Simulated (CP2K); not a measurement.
# Core excitations of cyanoketene

Where do the core excitations of cyanoketene lie (O K and C K edges), and which settings decide that?

Method: linear-response TDDFT with core-valence separation, all-electron GAPW, in CP2K 2026.2.

Most raw output is cut from this account.

### Step 1. Set-up

Bond lengths: N1–C2 1.159 Å, C2–C3 1.409 Å, C3–C4 1.293 Å, C4–O5 1.175 Å, C3–H6 1.079 Å. Angles: N1–C2–C3 178.5°, C2–C3–C4 118.4°, C2–C3–H6 120.3°, C4–C3–H6 121.3°, C3–C4–O5 178.9°.

### Step 2. Relaxing the start structure

The start structure is a rough guess, built from the bonding pattern.

run.inp reads:

```
&GLOBAL
  PROJECT mol
  RUN_TYPE GEO_OPT
  PRINT_LEVEL LOW
  PREFERRED_DIAG_LIBRARY SCALAPACK
&END GLOBAL
&MOTION
  &GEO_OPT
    OPTIMIZER BFGS
    MAX_ITER 60
    MAX_FORCE 6.0E-4
    MAX_DR 6.0E-3
    RMS_DR 3.0E-3
  &END GEO_OPT
&END MOTION
&FORCE_EVAL
  &DFT
    BASIS_SET_FILE_NAME BASIS_MOLOPT_UZH
    POTENTIAL_FILE_NAME POTENTIAL_UZH
    CHARGE 0
    &MGRID
      CUTOFF 320
      REL_CUTOFF 40
    &END MGRID
    &SCF
      EPS_SCF 1.0E-6
      MAX_SCF 60
    &END SCF
    &XC
      &XC_FUNCTIONAL PBE
      &END XC_FUNCTIONAL
    &END XC
  &END DFT
  &SUBSYS
    &CELL
      ABC 12 12 12
      PERIODIC XYZ
    &END CELL
    &TOPOLOGY
      &CENTER_COORDINATES
      &END CENTER_COORDINATES
    &END TOPOLOGY
    &COORD
      N     2.218500   -0.726300   -0.058600
      C     1.184500   -0.208200    0.023200
      C    -0.055200    0.452000    0.133200
      C    -1.130800   -0.209600   -0.146200
      O    -2.120100   -0.792800   -0.395400
      H    -0.097000    1.484900    0.443800
    &END COORD
    &KIND N
      BASIS_SET TZV2P-MOLOPT-PBE-GTH-q5
      POTENTIAL GTH-PBE-q5
    &END KIND
    &KIND C
      BASIS_SET TZV2P-MOLOPT-PBE-GTH-q4
      POTENTIAL GTH-PBE-q4
    &END KIND
    &KIND O
      BASIS_SET TZV2P-MOLOPT-PBE-GTH-q6
      POTENTIAL GTH-PBE-q6
    &END KIND
    &KIND H
      BASIS_SET TZV2P-MOLOPT-PBE-GTH-q1
      POTENTIAL GTH-PBE-q1
    &END KIND
  &END SUBSYS
&END FORCE_EVAL
```

Launch:

```console
> OMP_NUM_THREADS=2 cp2k.psmp -i run.inp -o run.out
```

Elapsed: 3.1 min, on 2 threads of Arm Neoverse V1, shared host; peak memory 0.98 GiB.

The optimisation converged. Bond lengths (Å): N1–C2 1.168, C2–C3 1.414, C3–C4 1.333, C4–O5 1.166, C–H 1.090.

### Step 3. O K edge, PBEh(45%), aug-cc-pVDZ

One atom of each bonding pattern is excited: O5 (bonded to C).

run.inp reads:

```
&GLOBAL
  PROJECT mol
  RUN_TYPE ENERGY
  PRINT_LEVEL LOW
  PREFERRED_DIAG_LIBRARY SCALAPACK
&END GLOBAL
&FORCE_EVAL
  &DFT
    BASIS_SET_FILE_NAME EMSL_BASIS_SETS
    POTENTIAL_FILE_NAME POTENTIAL
    AUTO_BASIS RI_XAS MEDIUM
    CHARGE 0
    &MGRID
      CUTOFF 300
      REL_CUTOFF 50
      NGRIDS 5
    &END MGRID
    &QS
      METHOD GAPW
    &END QS
    &POISSON
      PERIODIC NONE
      PSOLVER WAVELET
    &END POISSON
    &SCF
      SCF_GUESS ATOMIC
      EPS_SCF 1.0E-07
      MAX_SCF 60
    &END SCF
    &XC
      &XC_FUNCTIONAL
        &HYB_GGA_XC_PBEH
          _BETA 0.45
        &END HYB_GGA_XC_PBEH
      &END XC_FUNCTIONAL
      &HF
        FRACTION 0.45
        &MEMORY
          MAX_MEMORY 4800
        &END MEMORY
      &END HF
    &END XC
    &XAS_TDP
      &DONOR_STATES
        DEFINE_EXCITED BY_INDEX
        ATOM_LIST 5
        STATE_TYPES 1s
        N_SEARCH 5
        LOCALIZE
      &END DONOR_STATES
      TAMM_DANCOFF T
      N_EXCITED 30
      GRID O 150 200
      &KERNEL
        RI_REGION 3
        &XC_FUNCTIONAL
          &HYB_GGA_XC_PBEH
            _BETA 0.45
          &END HYB_GGA_XC_PBEH
        &END XC_FUNCTIONAL
        &EXACT_EXCHANGE
          FRACTION 0.45
        &END EXACT_EXCHANGE
      &END KERNEL
    &END XAS_TDP
    &LOCALIZE
    &END LOCALIZE
  &END DFT
  &SUBSYS
    &CELL
      ABC 13 13 13
      PERIODIC NONE
    &END CELL
    &TOPOLOGY
      &CENTER_COORDINATES
      &END CENTER_COORDINATES
    &END TOPOLOGY
    &COORD
      N     2.232225   -0.772631   -0.039368
      C     1.207837   -0.215769    0.036050
      C    -0.033482    0.455925    0.126937
      C    -1.161372   -0.197642   -0.152010
      O    -2.145959   -0.772064   -0.397560
      H    -0.099248    1.502181    0.425952
    &END COORD
    &KIND N
      BASIS_SET aug-cc-pVDZ
      POTENTIAL ALL
    &END KIND
    &KIND C
      BASIS_SET aug-cc-pVDZ
      POTENTIAL ALL
    &END KIND
    &KIND O
      BASIS_SET aug-cc-pVDZ
      POTENTIAL ALL
    &END KIND
    &KIND H
      BASIS_SET aug-cc-pVDZ
      POTENTIAL ALL
    &END KIND
  &END SUBSYS
&END FORCE_EVAL
```

Wall time 58 s (2 threads); peak memory 1.4 GiB.

124 basis functions. The leading line of an atom is its first one with 35 % of the strongest within 2.5 eV of its lowest line over the strength cut. The first lines with a strength over 0.0015, states within 0.01 eV together:

```csv
atom,energy (eV),states,"strength, one atom"
O5 (bonded to C),528.31,1,0.0434
,531.41,1,0.0280
,533.64,1,0.0036
,535.70,1,0.0077
,535.88,2,0.0027
,536.32,1,0.0068
,538.57,1,0.0025
```

On this uncorrected scale the thresholds (GW2X ionisation energy less its shift, from the run below) lie at O5 536.4 eV; lines above them are discretised continuum.

Broadened with Gaussians of full width 0.5 eV, alike atoms added (oscillator strength per eV; rows of zeros left out):

```csv
E (eV),sum
527.75,0.003
528.00,0.029
528.25,0.078
528.50,0.054
528.75,0.009
531.00,0.008
531.25,0.039
531.50,0.048
531.75,0.015
532.00,0.001
533.25,0.001
533.50,0.005
533.75,0.006
534.00,0.002
535.00,0.001
535.25,0.004
535.50,0.012
535.75,0.019
536.00,0.014
536.25,0.014
536.50,0.009
536.75,0.003
537.00,0.003
537.25,0.004
537.50,0.003
537.75,0.001
538.00,0.001
538.25,0.004
538.50,0.010
538.75,0.008
539.00,0.006
539.25,0.012
539.50,0.021
539.75,0.027
540.00,0.018
540.25,0.006
540.50,0.004
540.75,0.003
541.00,0.004
541.25,0.004
541.50,0.002
541.75,0.001
542.00,0.004
542.25,0.007
```

### Step 4. GW2X correction, O K edge

Changed: GW2X switched on. The orbitals of the earlier run with this functional and basis are copied in, so most of the SCF is skipped.

run.inp, as its differences from that of step 3:

```diff
@@ -25,3 +25,3 @@
     &SCF
-      SCF_GUESS ATOMIC
+      SCF_GUESS RESTART
       EPS_SCF 1.0E-07
@@ -64,2 +64,4 @@
       &END KERNEL
+      &GW2X
+      &END GW2X
     &END XAS_TDP
```

Run time: 15 s. Hardware: 2 threads; peak memory 1.3 GiB.

The closing ENERGY line (-243.470 Ha) differs from the SCF total energy (-244.590 Ha); it is printed after the GW2X step and isn't used here.

Against PBEh(45%) in aug-cc-pVDZ, the leading line moves by +4.80 eV, to 533.11 eV.

```csv
atom,GW2X shift (eV),core ionisation energy (eV),leading line (eV),term value (eV)
O5,4.80,541.22,533.11,8.11
```

### Step 5. C K edge, PBEh(45%), aug-cc-pVDZ

One atom of each bonding pattern is excited: C2 (bonded to C and N), C3 (bonded to 2 C and H) and C4 (bonded to C and O).

run.inp, as its differences from that of step 4:

```diff
@@ -45,4 +45,4 @@
         DEFINE_EXCITED BY_INDEX
-        ATOM_LIST 5
-        STATE_TYPES 1s
+        ATOM_LIST 2 3 4
+        STATE_TYPES 1s 1s 1s
         N_SEARCH 5
@@ -52,3 +52,3 @@
       N_EXCITED 30
-      GRID O 150 200
+      GRID C 150 200
       &KERNEL
@@ -64,4 +64,2 @@
       &END KERNEL
-      &GW2X
-      &END GW2X
     &END XAS_TDP
```

Wall time 23 s (2 threads); peak memory 1.4 GiB; 38 s of CPU time.

124 basis functions. The leading line of an atom is its first one with 35 % of the strongest within 2.5 eV of its lowest line over the strength cut. The first lines with a strength over 0.0015, states within 0.01 eV together:

```csv
atom,energy (eV),states,"strength, one atom"
C2 (bonded to C and N),282.42,1,0.0412
,282.78,1,0.0465
,283.71,1,0.0195
,286.64,1,0.0186
,287.95,1,0.0042
,288.41,1,0.0020
,288.60,1,0.0021
C3 (bonded to 2 C and H),283.50,1,0.0242
,285.24,1,0.0031
,285.66,1,0.0065
,286.69,1,0.0153
,287.05,1,0.0254
,287.21,1,0.0108
,288.74,1,0.0054
C4 (bonded to C and O),282.42,1,0.0757
,284.89,1,0.0709
,289.59,1,0.0023
,290.26,1,0.0026
,290.55,1,0.0023
,290.58,1,0.0021
,292.16,1,0.0019
```

On this uncorrected scale the thresholds (GW2X ionisation energy less its shift, from the run below) lie at C2 287.8, C3 288.1 and C4 291.2 eV; lines above them are discretised continuum.

Broadened with Gaussians of full width 0.5 eV, alike atoms added (oscillator strength per eV; rows of zeros left out):

```csv
E (eV),sum,C2,C3,C4
281.75,0.002,0.001,0.000,0.001
282.00,0.031,0.011,0.000,0.020
282.25,0.163,0.061,0.000,0.102
282.50,0.242,0.109,0.001,0.132
282.75,0.153,0.109,0.000,0.044
283.00,0.059,0.052,0.003,0.004
283.25,0.035,0.011,0.023,0.000
283.50,0.068,0.023,0.045,0.000
283.75,0.058,0.036,0.022,0.000
284.00,0.017,0.014,0.003,0.000
284.25,0.003,0.001,0.000,0.001
284.50,0.024,0.000,0.000,0.024
284.75,0.106,0.000,0.000,0.106
285.00,0.120,0.000,0.003,0.117
285.25,0.041,0.001,0.008,0.033
285.50,0.016,0.002,0.012,0.002
285.75,0.012,0.001,0.011,0.000
286.00,0.004,0.000,0.004,0.000
286.25,0.011,0.007,0.004,0.000
286.50,0.050,0.029,0.022,0.000
286.75,0.078,0.031,0.047,0.000
287.00,0.079,0.010,0.068,0.000
287.25,0.053,0.002,0.051,0.000
287.50,0.015,0.001,0.014,0.000
287.75,0.007,0.005,0.002,0.000
288.00,0.010,0.008,0.001,0.000
288.25,0.010,0.007,0.002,0.001
288.50,0.023,0.009,0.013,0.000
288.75,0.033,0.007,0.027,0.000
289.00,0.023,0.002,0.021,0.000
289.25,0.041,0.001,0.039,0.001
289.50,0.082,0.002,0.076,0.004
289.75,0.057,0.004,0.050,0.004
290.00,0.019,0.003,0.012,0.003
290.25,0.015,0.001,0.006,0.008
290.50,0.015,0.001,0.004,0.010
290.75,0.010,0.003,0.001,0.006
291.00,0.008,0.004,0.002,0.001
291.25,0.020,0.010,0.008,0.002
291.50,0.045,0.014,0.027,0.003
291.75,0.051,0.006,0.041,0.004
292.00,0.037,0.003,0.029,0.006
292.25,0.022,0.003,0.013,0.006
292.50,0.011,0.002,0.005,0.004
292.75,0.009,0.003,0.004,0.001
293.00,0.014,0.008,0.005,0.001
293.25,0.019,0.011,0.007,0.002
293.50,0.017,0.006,0.009,0.002
293.75,0.010,0.002,0.005,0.002
294.00,0.008,0.002,0.004,0.002
294.25,0.010,0.002,0.007,0.001
294.50,0.017,0.001,0.015,0.001
294.75,0.031,0.001,0.024,0.006
```

### Step 6. GW2X correction, C K edge

Changed: GW2X switched on. The orbitals of the earlier run with this functional and basis are copied in, so most of the SCF is skipped.

run.inp, as its differences from that of step 5:

```diff
@@ -64,2 +64,4 @@
       &END KERNEL
+      &GW2X
+      &END GW2X
     &END XAS_TDP
```

Run time: 24 s. Hardware: 2 threads; peak memory 1.4 GiB.

The closing ENERGY line (-243.470 Ha) differs from the SCF total energy (-244.590 Ha); it is printed after the GW2X step and isn't used here.

Against PBEh(45%) in aug-cc-pVDZ, the leading lines move by +6.53 eV (C2, to 288.95), +5.85 eV (C3, to 289.35) and +6.88 eV (C4, to 289.30).

```csv
atom,GW2X shift (eV),core ionisation energy (eV),leading line (eV),term value (eV)
C2,6.54,294.33,288.95,5.38
C3,5.85,293.94,289.35,4.59
C4,6.88,298.13,289.30,8.83
```

### Step 7. Another functional, O K edge

Changed: functional from PBEh(45%) to PBE.

run.inp, as its differences from that of step 3:

```diff
@@ -31,12 +31,5 @@
       &XC_FUNCTIONAL
-        &HYB_GGA_XC_PBEH
-          _BETA 0.45
-        &END HYB_GGA_XC_PBEH
+        &PBE
+        &END PBE
       &END XC_FUNCTIONAL
-      &HF
-        FRACTION 0.45
-        &MEMORY
-          MAX_MEMORY 4800
-        &END MEMORY
-      &END HF
     &END XC
@@ -56,9 +49,5 @@
         &XC_FUNCTIONAL
-          &HYB_GGA_XC_PBEH
-            _BETA 0.45
-          &END HYB_GGA_XC_PBEH
+          &PBE
+          &END PBE
         &END XC_FUNCTIONAL
-        &EXACT_EXCHANGE
-          FRACTION 0.45
-        &END EXACT_EXCHANGE
       &END KERNEL
```

Elapsed: 56 s, on 2 threads; peak memory 1.1 GiB.

Against PBEh(45%) in aug-cc-pVDZ, the leading line moves by -17.46 eV, to 510.85 eV; the strength of O5's goes from 0.0434 to 0.0276. The next line of O5 over the strength cut lies 1.63 eV higher, against 3.10.

### Step 8. Another functional, C K edge

Changed: functional from PBEh(45%) to PBEh(60%).

run.inp, as its differences from that of step 5:

```diff
@@ -25,3 +25,3 @@
     &SCF
-      SCF_GUESS RESTART
+      SCF_GUESS ATOMIC
       EPS_SCF 1.0E-07
@@ -32,3 +32,3 @@
         &HYB_GGA_XC_PBEH
-          _BETA 0.45
+          _BETA 0.60
         &END HYB_GGA_XC_PBEH
@@ -36,3 +36,3 @@
       &HF
-        FRACTION 0.45
+        FRACTION 0.6
         &MEMORY
@@ -57,3 +57,3 @@
           &HYB_GGA_XC_PBEH
-            _BETA 0.45
+            _BETA 0.60
           &END HYB_GGA_XC_PBEH
@@ -61,3 +61,3 @@
         &EXACT_EXCHANGE
-          FRACTION 0.45
+          FRACTION 0.6
         &END EXACT_EXCHANGE
```

Run time: 67 s. Hardware: 2 threads; peak memory 1.4 GiB.

Against PBEh(45%) in aug-cc-pVDZ, the leading lines move by +4.00 eV (C2, to 286.42), +4.34 eV (C3, to 287.84) and +3.60 eV (C4, to 286.02); the strength of C2's goes from 0.0412 to 0.0568.

### Step 9. Another basis, O K edge

Changed: basis from aug-cc-pVDZ to pc-2.

run.inp, as its differences from that of step 3:

```diff
@@ -86,3 +86,3 @@
     &KIND N
-      BASIS_SET aug-cc-pVDZ
+      BASIS_SET pc-2
       POTENTIAL ALL
@@ -90,3 +90,3 @@
     &KIND C
-      BASIS_SET aug-cc-pVDZ
+      BASIS_SET pc-2
       POTENTIAL ALL
@@ -94,3 +94,3 @@
     &KIND O
-      BASIS_SET aug-cc-pVDZ
+      BASIS_SET pc-2
       POTENTIAL ALL
@@ -98,3 +98,3 @@
     &KIND H
-      BASIS_SET aug-cc-pVDZ
+      BASIS_SET pc-2
       POTENTIAL ALL
```

Run time: 60 s. Hardware: 2 threads; peak memory 1.6 GiB.

Against PBEh(45%) in aug-cc-pVDZ, the leading line moves by -0.58 eV, to 527.73 eV; the strength of O5's goes from 0.0434 to 0.0454.

```csv
atom,energy (eV),states,"strength, one atom"
O5 (bonded to C),527.73,1,0.0454
,530.81,1,0.0294
,533.50,1,0.0069
,535.04,1,0.0032
```

### Step 10. Another basis, C K edge

Changed: basis from aug-cc-pVDZ to pc-2. The orbitals of the earlier run with this functional and basis are copied in, so most of the SCF is skipped.

run.inp, as its differences from that of step 5:

```diff
@@ -86,3 +86,3 @@
     &KIND N
-      BASIS_SET aug-cc-pVDZ
+      BASIS_SET pc-2
       POTENTIAL ALL
@@ -90,3 +90,3 @@
     &KIND C
-      BASIS_SET aug-cc-pVDZ
+      BASIS_SET pc-2
       POTENTIAL ALL
@@ -94,3 +94,3 @@
     &KIND O
-      BASIS_SET aug-cc-pVDZ
+      BASIS_SET pc-2
       POTENTIAL ALL
@@ -98,3 +98,3 @@
     &KIND H
-      BASIS_SET aug-cc-pVDZ
+      BASIS_SET pc-2
       POTENTIAL ALL
```

Run time: 29 s. Hardware: 2 threads; peak memory 1.6 GiB; 50 s of CPU time.

Against PBEh(45%) in aug-cc-pVDZ, the leading lines move by -0.38 eV (C2, to 282.04), -0.31 eV (C3, to 283.19) and -0.34 eV (C4, to 282.08); the strength of C2's goes from 0.0412 to 0.0429.

```csv
atom,energy (eV),states,"strength, one atom"
C2 (bonded to C and N),282.04,1,0.0429
,282.41,1,0.0488
,283.34,1,0.0209
,285.56,1,0.0017
C3 (bonded to 2 C and H),283.19,1,0.0253
,285.05,1,0.0053
,285.57,1,0.0045
,286.88,1,0.0280
C4 (bonded to C and O),282.08,1,0.0798
,284.52,1,0.0751
,289.31,1,0.0037
,290.76,1,0.0023
```

### Step 11. The O K edge level by level

```csv
level,exact exchange (%),O5 (eV)
PBE,0,510.85
PBEh(45%),45,528.31
PBEh(45%) + GW2X,45,533.11
```

Leading lines.

### Step 12. The C K edge level by level

```csv
level,exact exchange (%),C2 (eV),C3 (eV),C4 (eV)
PBEh(45%),45,282.42,283.50,282.42
PBEh(60%),60,286.42,287.84,286.02
PBEh(45%) + GW2X,45,288.95,289.35,289.30
```

Leading lines.

### Step 13. Outcome

- O 1s ionisation energy, PBEh(45%) + GW2X: O5 541.22 eV
- C 1s ionisation energy, PBEh(45%) + GW2X: C2 294.33, C3 293.94 and C4 298.13 eV
- O K edge, leading lines, PBEh(45%) + GW2X: O5 533.11 eV
- C K edge, leading lines, PBEh(45%) + GW2X: C2 288.95 eV, C3 289.35 eV and C4 289.30 eV

In words: At the O K edge the leading line of O5 moves from 510.9 eV (PBE) to 528.3 eV (PBEh(45%)); with GW2X it lies at 533.1 eV (PBEh(45%)). At the C K edge the leading line of C2 moves from 282.4 eV (PBEh(45%)) to 286.4 eV (PBEh(60%)); with GW2X it lies at 288.9 eV (PBEh(45%)). At PBEh(45%) + GW2X the leading lines run from C2 (bonded to C and N) to C3 (bonded to 2 C and H) over 0.40 eV. Lines are vertical, at one geometry, with no vibrational structure. GW2X ionisation energies and lines can be off by 1 to 2 eV either way, and a good line position may hide errors that cancel. These values hold no scalar relativity, about 0.4 eV for O 1s. Rydberg lines, and the discretised continuum above threshold, depend on the basis and the box.

[Logs are printed without paths, hosts, clocks, repeated set-up lines and the standing remarks that a program may print on its own settings, such as how far it seeks lower states.]

[Hosts, paths, dates, database ids (printed as entryN), source tags and the programs' standing remarks are cut or masked in the printed files.]
